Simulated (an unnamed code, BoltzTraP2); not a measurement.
# Carriers in YSb (invented, zincblende type)

Wanted: the gap, valleys, effective masses and constant-relaxation-time transport of YSb (invented, zincblende type).

Method: DFT PBE, scalar-relativistic, plane waves, PAW, in the unnamed code.

**1. Set-up**

It takes space group F-43m (No. 216, cubic). Conventional cell: a = 7.667 Å, b = 7.667 Å, c = 7.667 Å, α = 90.00°, β = 90.00°, γ = 90.00°. Nearest to Y lie 4 Sb at 3.32 Å. Sb has 4 Y at 3.32 Å nearest. Farther neighbours are not listed.

**2. A first look on a coarse mesh**

A coarse mesh with broad smearing shows cheaply whether there is a gap and how far the cell is from rest. The later settings follow from it.

input.yaml

```yaml
crystal:
  lattice:
    - [0.0, 3.83361, 3.83361]
    - [3.83361, 0.0, 3.83361]
    - [3.83361, 3.83361, 0.0]
  atoms:
    - { symbol: "Y", position: [0.0, 0.0, 0.0] }
    - { symbol: Sb, position: [0.75, 0.75, 0.75] }
kpoints:
  mp_grid: { grid: [4, 4, 4] }
hamiltonian:
  xc: pbe
scf:
  occupations: { method: gaussian, width: 0.1 }
output:
  forces: true
  stress: true
  eigenvalues: true
```

Started as:

```
> dft run input.yaml --threads 2 --pin off --max-ram 5120MiB --backend cpu --events-out ev --progress --plain --runs-dir out
```

Numbers of over 12 decimals in the logs are rounded to 6 here.

Log:

```text
Engine: dft, aarch64-unknown-linux-gnu
Pseudopotentials: kind: paw
Pseudopotential: Y, paw, valence charge 11, recommended cutoff 420 eV (normal), Y.paw
Pseudopotential: Sb, paw, valence charge 15, recommended cutoff 420 eV (normal), Sb.paw
Functional definition: PBE
  parameter kappa = 0.804
  parameter beta = 0.066725
  exchange = pbe_x(kappa = kappa, mu = beta*pi^2/3)
  correlation = pbe_c(beta = beta)
Crystal: 2 atoms, lattice volume = 112.682 Å³
Basis set: ecut = 420 eV, 2229 PW (Γ), exchange–correlation on 80×80×80 points (8 copies of the dense FFT grid, shifted against one another)
Bands: 17, of which v1, the nominal top of the filled ones, is band 13 counted from 1 (12 counted from 0)
Symmetry: 24 space group operations
Space group: F-43m (ITA 216), of the structure as read, at distance tolerance 4.8e-5 Å
k-points: 8 of 64 (time reversal used)
Non-local potential: Y, projectors of the file, l = 0: 3, l = 1: 2, l = 2: 2, l = 3: 1
Non-local potential: Sb, projectors of the file, l = 0: 2, l = 1: 2, l = 2: 2, l = 3: 2
PAW form: soft (Blöchl's): semilocal exchange-correlation on the pseudo side does not see the compensation charge
PAW one-centre angular grid: Y, 590 points (default); XC on 64 Gauss nodes
PAW one-centre angular grid: Sb, 590 points (default); XC on 64 Gauss nodes
Initial density: superposition of atomic densities (neutral atoms: chi_scale 0, normalization atom), corrected by the library's trained network
Initial wavefunctions: pseudopotential atomic-orbital guess
Functional: x = pbe(κ = 0.804, μ = 0.219515), c = pbe(β = 0.066725)
SCF iter   1: F=—  HF=-10333.734944 eV  |F-HF|=—  |Δ(HF+E_count)|=         —  Δρ=2.67e-3  dr2=2.23e-2  ethr=1.77e-3  ⟨swp⟩=5.8  Hψ=627  notcnv=0
preconditioner: auto → none  [insulator: Δε(μ)=1.668 eV  Ē_g=4.741 eV  σ=0.100 eV  W_gap=1.00  n_scr=14 (ndim 8)  ℏωp=9.9 eV  f_vac=0.146  D(μ)=0.00/eV (n_scr^D=0)  ε∞_Penn≈5.4]
SCF iter   2: F=—  HF=-10333.734856 eV  |F-HF|=—  |Δ(HF+E_count)|=   8.82e-5  Δρ=1.86e-3  dr2=1.03e-2  ethr=8.59e-5  ⟨swp⟩=2.1  Hψ=269  notcnv=0
SCF iter   3: F=—  HF=-10333.732359 eV  |F-HF|=—  |Δ(HF+E_count)|=   2.50e-3  Δρ=6.57e-4  dr2=2.13e-4  ethr=3.95e-5  ⟨swp⟩=2.0  Hψ=164  notcnv=0
SCF iter   4: F=—  HF=-10333.732792 eV  |F-HF|=—  |Δ(HF+E_count)|=   4.33e-4  Δρ=1.31e-4  dr2=2.63e-5  ethr=8.20e-7  ⟨swp⟩=2.0  Hψ=232  notcnv=0
SCF iter   5: F=—  HF=-10333.732782 eV  |F-HF|=—  |Δ(HF+E_count)|=   1.03e-5  Δρ=3.31e-5  dr2=9.86e-7  ethr=1.01e-7  ⟨swp⟩=2.0  Hψ=232  notcnv=0
SCF iter   6: F=—  HF=-10333.732784 eV  |F-HF|=—  |Δ(HF+E_count)|=   2.03e-6  Δρ=1.26e-5  dr2=2.13e-7  ethr=3.85e-10  ⟨swp⟩=7.2  Hψ=662  notcnv=0
SCF iter   7: F=-10333.732784 eV  HF=-10333.732784 eV  |F-HF|=5.48e-9  |Δ(HF+E_count)|=   3.35e-7  Δρ=1.66e-6  dr2=4.02e-9  ethr=3.85e-10  ⟨swp⟩=5.9  Hψ=574  notcnv=0
SCF 1 converged in 7 iterations: F = -10333.732784 eV  dr2 = 4.02e-9
  greatest PAW one-centre occupation: 0.995 electrons in one spin orbital (limit 2), on the Sb atom at site 1 (counted from 0), in its partial waves of l = 2
SCF converged after 7 iterations
Free energy (F): -10333.732784 eV
Harris-Foulkes:  -10333.732784 eV  (|F-HF|=5.48e-9)
Internal energy: -10333.732784 eV  (E = F + TS)
E sigma→0 (E₀):  -10333.732784 eV
Fermi energy:    3.607022 eV
--- Per-component energies (eV) ---
  E_band       = -437.974414
  E_kinetic    = 503.651013
  E_local      = -3089.836207  (includes V_loc(G=0)·N_el)
  E_nonlocal   = 412.321379
  E_hartree    = 1287.965062
  E_xc         = -307.866548
  E_vxc        = -290.041151  (∫ρ·V_xc dr)
  E_paw        = -7401.804220  (= ΣΔE_a)
  E_vpaw       = -549.998378  (= ΣTr[D̂ρ^β])
  E_aug_tail   = 0.000002  (compensation charges beyond the density's cutoff)
  E_ewald      = -1738.163266
  E_smearing   = -0.000000  (= −TS)
  E_closure    = 0.000000  (closes the sum)
  Σ components = -10333.732784   (vs F -10333.732784, Δ=0.00e0)
--- Forces (eV/Å), atoms counted from 1 ---
  atom   1  Y     -0.00000000     0.00000000     0.00000000
  atom   2  Sb     0.00000000    -0.00000000    -0.00000000
  max |Σ_I F_I| component: 1.48e-16 eV/Å
--- Stress (GPa, compression-positive) ---
       -6.110499      -0.000000      -0.000000
       -0.000000      -6.110499       0.000000
       -0.000000       0.000000      -6.110499
  P = ⅓ Tr σ = -6.1105 GPa (-61.105 kbar)
--- Band table (eV; the first three rows and the last of 8) ---
  k-point 0: bands = [... 9 lower, -4.5247, 2.5528, 2.5528, 2.5528, 4.6885, 5.1152, 5.1152, 7.4570]
  k-point 1: bands = [... 9 lower, -4.3940, 1.9311, 2.6288, 2.6288, 5.0710, 5.0710, 5.7398, 6.1109]
  k-point 2: bands = [... 9 lower, -4.2551, 1.5628, 2.6896, 2.6896, 5.0915, 5.2508, 5.2508, 6.2561]
  k-point 7: bands = [... 9 lower, -4.1658, 1.8526, 2.1852, 2.7668, 4.4065, 5.0010, 5.3441, 5.7177]
```

Wall time 0.82 s (2 threads of Arm Neoverse V2, shared host); peak memory 0.34 GiB.

In the SCF lines HF is the Harris–Foulkes energy and dr2 the Hartree energy of the density residual, in eV; the loop may stop once dr2 is under the threshold and the program's other checks hold. Hψ counts applications of the Hamiltonian.

A gap read on the k-mesh alone can miss the band edges.

Numbers from this step:

```yaml
free_energy: -10333.7328 eV
pressure: -6.110 GPa
energy_per_atom: -5166.8664 eV
volume_per_atom: 56.34 Å³
vbm_k: 0, -0.5, -0.5
cbm_k: 0, -0.5, -0.5
gap_on_the_ground_state_mesh: 1.596 eV
direct_gap_on_the_ground_state_mesh: 1.596 eV
```

The cell starts stretched (-6.1 GPa), and the mesh shows a gap of 1.60 eV.

**3. Relaxation, k-mesh 6×6×6**

Band edges move by tens of meV for each per cent of volume, so cell and ions are relaxed before anything is read from the bands.

input.yaml, the sections that differ from step 2:

```yaml
kpoints:
  mp_grid: { grid: [6, 6, 6] }
scf:
  occupations: { method: gaussian, width: 0.02 }
relax:
  adjacent_minimum: "off"
  f_tol: 0.005
  max_steps: 80
  cell: { stress_tol: 0.05 }
# crystal, hamiltonian, output: as in step 2
```

Log:

```text
[...]
Crystal: 2 atoms, lattice volume = 112.682 Å³
Basis set: ecut = 420 eV, 2229 PW (Γ), exchange–correlation on 80×80×80 points (8 copies of the dense FFT grid, shifted against one another)
Bands: 17, of which v1, the nominal top of the filled ones, is band 13 counted from 1 (12 counted from 0)
Symmetry: 24 space group operations
[...]
k-points: 16 of 216 (time reversal used)
[...]
SCF iter   1: F=—  HF=-10333.736777 eV  |F-HF|=—  |Δ(HF+E_count)|=         —  Δρ=2.68e-3  dr2=2.25e-2  ethr=1.77e-3  ⟨swp⟩=5.9  Hψ=1353  notcnv=0
[...]
SCF iter   7: F=-10333.734470 eV  HF=-10333.734470 eV  |F-HF|=4.72e-9  |Δ(HF+E_count)|=   3.33e-7  Δρ=1.34e-6  dr2=2.71e-9  ethr=3.85e-10  ⟨swp⟩=6.0  Hψ=1134  notcnv=0
SCF 1 converged in 7 iterations: F = -10333.734470 eV  dr2 = 2.71e-9
[...]
relax step   1: F+E_penalty+E_count = -10333.73447007 eV  Δ(F+E_penalty+E_count) = +0.000e0 eV  max|allowed force component| = 9.021e-17 eV/Å  Δτ_max = 0.0000 Å  P = -6.110 GPa  Ω = 112.682 Å³  (7 SCF iters, dr2 threshold 1.00e-7 eV, accepted)
Crystal: 2 atoms, lattice volume = 96.992 Å³
Basis set: ecut = 420 eV, 1917 PW (Γ), exchange–correlation on 80×80×80 points (8 copies of the dense FFT grid, shifted against one another)
[...]
iter 1 solved again at ethr=1.06e-4 eV; its pass at ethr=3.10e-3 eV (dr2=2.76e-2 eV) is discarded
[...]
SCF iter   6: F=-10334.250669 eV  HF=-10334.250669 eV  |F-HF|=8.38e-8  |Δ(HF+E_count)|=   4.46e-6  Δρ=6.43e-6  dr2=4.13e-8  ethr=7.69e-10  ⟨swp⟩=4.8  Hψ=1372  notcnv=0
SCF 2 converged in 6 iterations: F = -10334.250669 eV  dr2 = 4.13e-8
relax step   2: F+E_penalty+E_count = -10334.25066935 eV  Δ(F+E_penalty+E_count) = -5.162e-1 eV  max|allowed force component| = 6.072e-17 eV/Å  Δτ_max = 0.0000 Å  P = -4.064 GPa  Ω = 96.992 Å³  energy of the carried Pulay correction = +8.971e-4 eV  (6 SCF iters, dr2 threshold 2.00e-7 eV, accepted)
Crystal: 2 atoms, lattice volume = 82.831 Å³
Basis set: ecut = 420 eV, 1639 PW (Γ), exchange–correlation on 80×80×80 points (8 copies of the dense FFT grid, shifted against one another)
[...]
SCF iter   6: F=-10334.435526 eV  HF=-10334.435526 eV  |F-HF|=5.73e-8  |Δ(HF+E_count)|=   4.40e-6  Δρ=8.12e-6  dr2=3.91e-8  ethr=7.69e-10  ⟨swp⟩=5.0  Hψ=1459  notcnv=0
SCF 3 converged in 6 iterations: F = -10334.435526 eV  dr2 = 3.91e-8
relax step   3: F+E_penalty+E_count = -10334.43552629 eV  Δ(F+E_penalty+E_count) = -1.849e-1 eV  max|allowed force component| = 6.534e-17 eV/Å  Δτ_max = 0.0000 Å  P = +0.533 GPa  Ω = 82.831 Å³  energy of the carried Pulay correction = +1.831e-3 eV  (6 SCF iters, dr2 threshold 2.00e-7 eV, accepted)
[...]
relax step   4: F+E_penalty+E_count = -10334.43722121 eV  Δ(F+E_penalty+E_count) = -1.695e-3 eV  max|allowed force component| = 1.394e-16 eV/Å  Δτ_max = 0.0000 Å  P = -0.120 GPa  Ω = 84.256 Å³  energy of the carried Pulay correction = +1.731e-3 eV  (5 SCF iters, dr2 threshold 2.00e-7 eV, accepted)
[...]
relax step   5: F+E_penalty+E_count = -10334.43734152 eV  Δ(F+E_penalty+E_count) = -1.203e-4 eV  max|allowed force component| = 1.232e-16 eV/Å  Δτ_max = 0.0000 Å  P = -0.002 GPa  Ω = 83.990 Å³  energy of the carried Pulay correction = +1.750e-3 eV  (4 SCF iters, dr2 threshold 3.61e-8 eV, accepted)
Basis set: ecut = 420 eV, 1639 PW (Γ), exchange–correlation on 72×72×72 points (8 copies of the dense FFT grid, shifted against one another)
[...]
SCF iter   6: F=-10334.435907 eV  HF=-10334.435907 eV  |F-HF|=3.64e-12  |Δ(HF+E_count)|=  3.64e-12  Δρ=1.21e-7  dr2=6.15e-12  ethr=1.00e-12  ⟨swp⟩=6.0  Hψ=1214  notcnv=0
SCF 6 converged in 6 iterations: F = -10334.435907 eV  dr2 = 6.15e-12
relax step   6: F+E_penalty+E_count = -10334.43590695 eV  Δ(F+E_penalty+E_count) = +1.435e-3 eV  max|allowed force component| = 1.000e-16 eV/Å  Δτ_max = 0.0000 Å  P = -0.011 GPa  Ω = 83.990 Å³  stress off target by 1.12e-2 GPa  SCF on the basis re-selected at this cell (its energy is not comparable with the rows above)  (6 SCF iters)
basis re-selected at this cell: Δ(F+E_penalty+E_count) = +1.435e-3 eV, ΔP = -0.009 GPa vs the last step (what re-selecting the basis moved, of the pressure what is left beyond the Pulay correction that the steps carried, after the strain that the cell walked since its last selection, with what the two solves' SCF thresholds leave and, on support functions, any second-order correction that the steps lacked; it is no measure of the basis error at this ecutwfc). The dense FFT grid was sized anew with the basis: this SCF ran on 36×36×36 points, the steps before it on 40×40×40, so part of this shift can come from that change (see relax.cell in the input reference). [rest of the remark cut]
SCF converged after 6 iterations
Free energy (F): -10334.435907 eV
[...]
Internal energy: -10334.435907 eV  (E = F + TS)
E sigma→0 (E₀):  -10334.435907 eV
Fermi energy:    5.839243 eV
[...]
--- Stress (GPa, compression-positive) ---
       -0.011189      -0.000000      -0.000000
       -0.000000      -0.011189      -0.000000
       -0.000000       0.000000      -0.011189
  P = ⅓ Tr σ = -0.0112 GPa (-0.112 kbar)
--- Band table (eV; the first three rows and the last of 16) ---
  k-point 0: bands = [... 9 lower, -2.7883, 4.5931, 4.5931, 4.5931, 7.8573, 7.8573, 7.9093, 11.2385]
  k-point 1: bands = [... 9 lower, -2.6642, 4.1804, 4.6606, 4.6606, 7.7709, 7.7709, 8.6605, 10.1581]
  k-point 2: bands = [... 9 lower, -2.3998, 3.6383, 4.7741, 4.7741, 7.8386, 7.8386, 8.5190, 9.6806]
  k-point 15: bands = [... 9 lower, -2.0787, 3.6213, 4.4826, 5.0485, 6.6314, 7.7698, 8.2888, 8.7622]
--- Relaxed structure (5 steps of the walk, 5 accepted, 1 SCFs on fresh bases) ---
  F+E_penalty+E_count = -10334.43590695 eV   max|allowed force component| = 1.000e-16 eV/Å   (the final SCF, on the basis selected at the relaxed cell)
  cell:  # Å, volume = 83.9905 Å³
    - [0, 3.475895, 3.475895]
    - [3.475895, 0, 3.475895]
    - [3.475895, 3.475895, 0]
  atoms:
    - { symbol: Y, position: [0, 0, 0] }
    - { symbol: Sb, position: [0.750000, 0.750000, 0.750000] }
```

It took 8.3 s on 2 threads; peak memory 0.4 GiB.

The steps of the relaxation:

| step | energy less that of the first step (eV) | largest force component (eV/Å) | pressure (GPa) | volume (Å³) |
| --- | --- | --- | --- | --- |
| 1 | 0.0000 | 0.0000 | -6.11 | 112.68 |
| 2 | -0.5162 | 0.0000 | -4.06 | 96.99 |
| 3 | -0.7011 | 0.0000 | 0.53 | 82.83 |
| 4 | -0.7028 | 0.0000 | -0.12 | 84.26 |
| 5 | -0.7029 | 0.0000 | 0.00 | 83.99 |
| 6* | -0.7014 | 0.0000 | -0.01 | 83.99 |

Relaxation steps marked * repeat the geometry before them on a plane-wave basis chosen anew for their cell, so energy and pressure can jump there.

Forces are held to the 24 operations that the run works with; a distortion that breaks them can't arise in this run.

| conventional cell, symmetrised | before | after | change |
| --- | --- | --- | --- |
| a (Å) | 7.667 | 6.952 | -9.3 % |
| b (Å) | 7.667 | 6.952 | -9.3 % |
| c (Å) | 7.667 | 6.952 | -9.3 % |
| volume (Å³/atom) | 56.34 | 42.00 | -25.5 % |

The relaxed structure:

```xyz
2
Lattice="0.0000 3.4759 3.4759 3.4759 0.0000 3.4759 3.4759 3.4759 0.0000" Properties=species:S:1:pos:R:3 pbc="T T T"
Y     0.0000    0.0000    0.0000
Sb    5.2138    5.2138    5.2138
```

Numbers from this step:

* free energy: -10334.4359 eV
* pressure: -0.01119 GPa
* energy per atom: -5167.2180 eV
* volume per atom: 42.00 Å³
* gap on the ground-state mesh: 1.464 eV
* direct gap on the ground-state mesh: 1.464 eV

The relaxation ends with a pressure of -0.01 GPa.

**4. Relaxing the structure, k-mesh 8×8×8**

This relaxation starts from the cell in which the run before ended, with a plane-wave basis chosen for that cell.

input.yaml, the sections that differ from step 3:

```yaml
crystal:
  lattice:
    - [0.0, 3.4758949548, 3.4758949548]
    - [3.4758949548, 0.0, 3.4758949548]
    - [3.4758949548, 3.4758949548, 0.0]
  atoms:
    - { symbol: "Y", position: [0.0, 0.0, 0.0] }
    - { symbol: Sb, position: [0.75, 0.75, 0.75] }
kpoints:
  mp_grid: { grid: [8, 8, 8] }
output:
  forces: true
  stress: true
  eigenvalues: true
  write_density: true
  write_potential: true
  elf: true
  volumetric_format: npy
# hamiltonian, scf, relax: as in step 3
```

Log:

```text
[...]
Crystal: 2 atoms, lattice volume = 83.990 Å³
Basis set: ecut = 420 eV, 1639 PW (Γ), exchange–correlation on 72×72×72 points (8 copies of the dense FFT grid, shifted against one another)
Bands: 17, of which v1, the nominal top of the filled ones, is band 13 counted from 1 (12 counted from 0)
Symmetry: 24 space group operations
[...]
k-points: 29 of 512 (time reversal used)
[...]
k-point 28: bands = [... 9 lower, -2.0789, 3.9764, 4.0453, 5.0303, 6.6499, 7.7740, 8.2791, 8.8152]
--- Relaxed structure (1 steps of the walk, 1 accepted, 1 SCFs on fresh bases) ---
[...]
cell:  # Å, volume = 83.9905 Å³
    - [0.0, 3.4758949548, 3.4758949548]
    - [3.4758949548, 0.0, 3.4758949548]
    - [3.4758949548, 3.4758949548, 0.0]
  atoms:
    - { symbol: Y, position: [0.0, 0.0, 0.0] }
    - { symbol: Sb, position: [0.750000, 0.750000, 0.750000] }
[key lines of the parts left out:]
SCF converged after 5 iterations
Free energy (F): -10334.435917 eV
Fermi energy:    5.839226 eV
P = ⅓ Tr σ = -0.0109 GPa (-0.109 kbar)
```

The job ended after 4.5 s (2 threads; peak memory 0.4 GiB).

Little changed from the start: no atom moved by 0.005 Å and no cell edge by 0.1 %.

This step gave:

```yaml
pressure: -0.01086 GPa
```

**5. Tight relaxation**

The runs that follow take small differences, which need a base closer to rest than an ordinary relaxation gives.

input.yaml, the sections that differ from step 4:

```yaml
scf:
  occupations: { method: fixed }
output:
  forces: true
  stress: true
  eigenvalues: true
relax:
  adjacent_minimum: "off"
  f_tol: 0.001
  max_steps: 60
  cell: { stress_tol: 0.01 }
# crystal, kpoints, hamiltonian: as in step 4
```

Log:

```text
[...]
Crystal: 2 atoms, lattice volume = 83.990 Å³
Basis set: ecut = 420 eV, 1639 PW (Γ), exchange–correlation on 72×72×72 points (8 copies of the dense FFT grid, shifted against one another)
Bands: 17, of which v1, the nominal top of the filled ones, is band 13 counted from 1 (12 counted from 0)
Symmetry: 24 space group operations
[...]
k-points: 29 of 512 (time reversal used)
[...]
k-point 28: bands = [... 9 lower, -2.0756, 3.9799, 4.0483, 5.0340, 6.6534, 7.7783, 8.2837, 8.8200]
--- Relaxed structure (2 steps of the walk, 2 accepted, 1 SCFs on fresh bases) ---
[...]
cell:  # Å, volume = 83.9560 Å³
    - [0, 3.475419, 3.475419]
    - [3.475419, 0, 3.475419]
    - [3.475419, 3.475419, 0]
  atoms:
    - { symbol: Y, position: [0, 0, 0] }
    - { symbol: Sb, position: [0.750000, 0.750000, 0.750000] }
[key lines of the parts left out:]
SCF converged after 6 iterations
Free energy (F): -10334.435917 eV
Fermi energy:    5.110718 eV
P = ⅓ Tr σ = 0.0045 GPa (0.045 kbar)
```

Elapsed: 6.2 s, on 2 threads; peak memory 0.39 GiB.

Little changed from the start: no atom moved by 0.005 Å and no cell edge by 0.1 %.

This step gave:

```
pressure        : 0.004515 GPa
volume per atom : 41.98 Å³
```

[end of part 1 of 3]

[Launcher and loader lines and one remark on files are left out of these logs.]

[Logs are printed without paths, hosts, clocks, repeated set-up lines and the standing remarks that a program may print on its own settings, such as how far it seeks lower states.]

[Hosts, paths, dates, database ids (printed as entryN), source tags and the programs' standing remarks are cut or masked in the printed files.]
